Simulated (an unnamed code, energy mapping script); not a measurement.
# Spin model of CrI2 in a distorted CdI2 structure from collinear orders

Aim: the exchange couplings of CrI2 in a distorted CdI2 structure from the energies of a few collinear orders, and the ordering temperature that they give.

Main program and level: unnamed code; PBE with 25 % exact exchange on Cr d, ortho-atomic projectors; plane waves, collinear spin, no spin–orbit coupling.

Report form: the programs' logs are mostly left out.

### Step 1. Set-up

It takes space group C2/m (No. 12, monoclinic). Conventional cell: a = 6.920 Å, b = 4.218 Å, c = 6.633 Å, α = 90.00°, β = 91.68°, γ = 90.00°. Nearest to Cr lie 6 I at 2.75 to 2.95 Å. Nearest to I lie 3 Cr at 2.75 to 2.95 Å. CdI2 prototype, lattice guessed from radii. Farther neighbours and most contacts between anions are not listed.

This cell was built for the study (CdI2 prototype, lattice guessed from radii), not taken from an experiment; the compound need not form in this structure.

The cell was relaxed beforehand in the unnamed code under PBE with U = 2.8 eV on Cr d, ortho-atomic projectors, D3(BJ) dispersion, from parallel moments.

Exact exchange inside the open shell alone is meant to stand in for a hybrid functional at about the cost of a +U run; the other states stay uncorrected.

### Step 2. Parallel start in cell A (6 atoms)

Each cell gets its own parallel run on the same mesh, so that most of the mesh error cancels in the differences.

The input, input.yaml:

```yaml
crystal:
  lattice:
    - [4.050920958, -0.096700841, 0.050933383]
    - [-0.167589208, 7.209856341, 0.050933383]
    - [-1.857625668, -3.508056338, 6.58134481]
  atoms:
    - { symbol: Cr, position: [0.0, 0.0, 0.0], spin: 3.0 }
    - { symbol: Cr, position: [0.5, 0.5, 0.0], spin: 3.0 }
    - { symbol: I, position: [0.135866631, 0.461054022, 0.247295435] }
    - { symbol: I, position: [0.635866631, 0.961054022, 0.247295435] }
    - { symbol: I, position: [0.864133369, 0.538945978, 0.752704565] }
    - { symbol: I, position: [0.364133369, 0.038945978, 0.752704565] }
magnetization:
  spin_polarized: true
kpoints:
  mp_grid: { grid: [5, 3, 3] }
hamiltonian:
  xc: pbe
  hubbard:
    sites: [{ species: Cr, l: d, exx: { coeff: 0.25 } }]
    projectors: ortho-atomic
scf:
  occupations: { method: fermi_dirac, width: 0.05 }
output:
  eigenvalues: true
```

Launch:

```sh
$ dft run input.yaml --threads 4 --pin off --max-ram 8192MiB --backend cpu --events-out ev --progress --plain --runs-dir out
```

Run time: 65 s. Hardware: 4 threads of Arm Neoverse V1, shared host; peak memory 1.7 GiB.

Spin moment in the sphere by atom:

| atom | spin moment in the sphere (μB) |
| --- | --- |
| Cr1 | 3.69 |
| Cr2 | 3.69 |
| I3 | -0.04 |
| I4 | -0.04 |
| I5 | -0.04 |
| I6 | -0.04 |

The run ends ferromagnetic.

### Step 3. Order 2: compensated +−, cell A of 6 atoms

This order reverses 2 of the 4 neighbours at 4.05 Å and 2 of the 2 neighbours at 4.22 Å, counted for an average magnetic atom.

input.yaml: that of step 2 with these lines changed.

```diff
@@ -7,3 +7,3 @@
     - { symbol: Cr, position: [0.0, 0.0, 0.0], spin: 3.0 }
-    - { symbol: Cr, position: [0.5, 0.5, 0.0], spin: 3.0 }
+    - { symbol: Cr, position: [0.5, 0.5, 0.0], spin: -3.0 }
     - { symbol: I, position: [0.135866631, 0.461054022, 0.247295435] }
```

It took 62 s on 4 threads; peak memory 1.7 GiB.

Spin moment in the sphere by atom:

| atom | spin moment in the sphere (μB) |
| --- | --- |
| Cr1 | 3.67 |
| Cr2 | -3.67 |
| I3 | 0.03 |
| I4 | -0.03 |
| I5 | 0.03 |
| I6 | -0.03 |

The run ends antiferromagnetic, 7.55 meV a magnetic atom above the parallel order of its cell, a difference that unlike orbital or electronic states can set, not exchange alone.

### Step 4. Run 3 (parallel; cell B, 6 atoms)

A new cell needs its own zero of energy.

This run holds the same structure in another cell (a 4.052 → 4.218 Å, b 7.212 → 6.920 Å, α 116.4 → 115.1°, β 102.7 → 105.9°, γ 92.7 → 90.0°).

input.yaml, the sections that differ from step 3:

```yaml
crystal:
  lattice:
    - [2.109255083, -3.653278591, 0.0]
    - [5.992586833, 3.459876909, 0.101866766]
    - [-3.966880751, 0.145222253, 6.58134481]
  atoms:
    - { symbol: Cr, position: [0.0, 0.0, 0.0], spin: 3.0 }
    - { symbol: Cr, position: [0.5, 0.5, 0.0], spin: 3.0 }
    - { symbol: I, position: [0.623647718, 0.298460326, 0.247295435] }
    - { symbol: I, position: [0.123647718, 0.798460326, 0.247295435] }
    - { symbol: I, position: [0.376352282, 0.701539674, 0.752704565] }
    - { symbol: I, position: [0.876352283, 0.201539674, 0.752704565] }
kpoints:
  mp_grid: { grid: [4, 3, 4] }
# magnetization, hamiltonian, scf, output: as in step 3
```

The job ended after 66 s (4 threads; peak memory 1.8 GiB).

The run ends ferromagnetic. For each magnetic atom its energy differs from the parallel run of the first cell by 5.80 meV, an error that one common reference would have brought in.

### Step 5. Run 4 (compensated +−; cell B, 6 atoms)

This order reverses 4 of the 4 neighbours at 4.05 Å and 0 of the 2 neighbours at 4.22 Å, counted for an average magnetic atom.

input.yaml: that of step 4 with these lines changed.

```diff
@@ -7,3 +7,3 @@
     - { symbol: Cr, position: [0.0, 0.0, 0.0], spin: 3.0 }
-    - { symbol: Cr, position: [0.5, 0.5, 0.0], spin: 3.0 }
+    - { symbol: Cr, position: [0.5, 0.5, 0.0], spin: -3.0 }
     - { symbol: I, position: [0.623647718, 0.298460326, 0.247295435] }
```

Elapsed: 63 s, on 4 threads; peak memory 1.8 GiB.

The run ends antiferromagnetic, 6.35 meV a magnetic atom below the parallel order of its cell, a difference that unlike orbital or electronic states can set, not exchange alone.

### Step 6. Mapping onto a Heisenberg model

Each energy difference is a sum of couplings weighted by the pairs that the order reverses. A few near shells are fitted to the differences by least squares. Energies are those extrapolated to zero occupation width, not the free energies F.

The orders side by side; each is measured from the parallel order in the same cell and on the same mesh:

| order | atoms | energy (meV a magnetic atom) | moments (μB) | moments kept as typed | opposed neighbours at 4.05, 4.22 Å |
| --- | --- | --- | --- | --- | --- |
| parallel in cell A | 6 | 0.00 | 3.69 | yes | 0, 0 |
| compensated +− in cell A | 6 | 7.55 | 3.67 | yes | 2, 2 |
| parallel in cell B | 6 | 0.00 | 3.69 | yes | 0, 0 |
| compensated +− in cell B | 6 | -6.35 | 3.67 | yes | 4, 0 |

Couplings from the energies, with E = −Σ J e·e over ordered pairs:

| pair | distance (Å) | neighbours | J (meV) |
| --- | --- | --- | --- |
| Cr–Cr | 4.05 | 4 | -0.794 |
| Cr–Cr | 4.22 | 2 | 2.68 |

### Step 7. Results

* couplings: not to be trusted

What this shows: The warning signs here (open shells started apart; the parallel runs differ by 5.8 meV between cells, so mesh or basis is not converged) can come from unlike orbital states, and these open shells were not started from one set of occupation matrices, so the fitted couplings are not taken as the crystal's. The cell was built from a prototype and relaxed; a distortion that needs a larger cell, or another structure that the compound may prefer, is not captured.

[Logs and program files are shortened in this print: banners, set-up blocks, solver, clock and traceback lines can be left out without a mark of their own.]

[Logs are printed without paths, hosts, clocks, repeated set-up lines and the standing remarks that a program may print on its own settings, such as how far it seeks lower states.]

[Hosts, paths, dates, database ids (printed as entryN), source tags and the programs' standing remarks are cut or masked in the printed files.]

[Where a cell is said to come from a database of computed structures, the database is the Materials Project.]
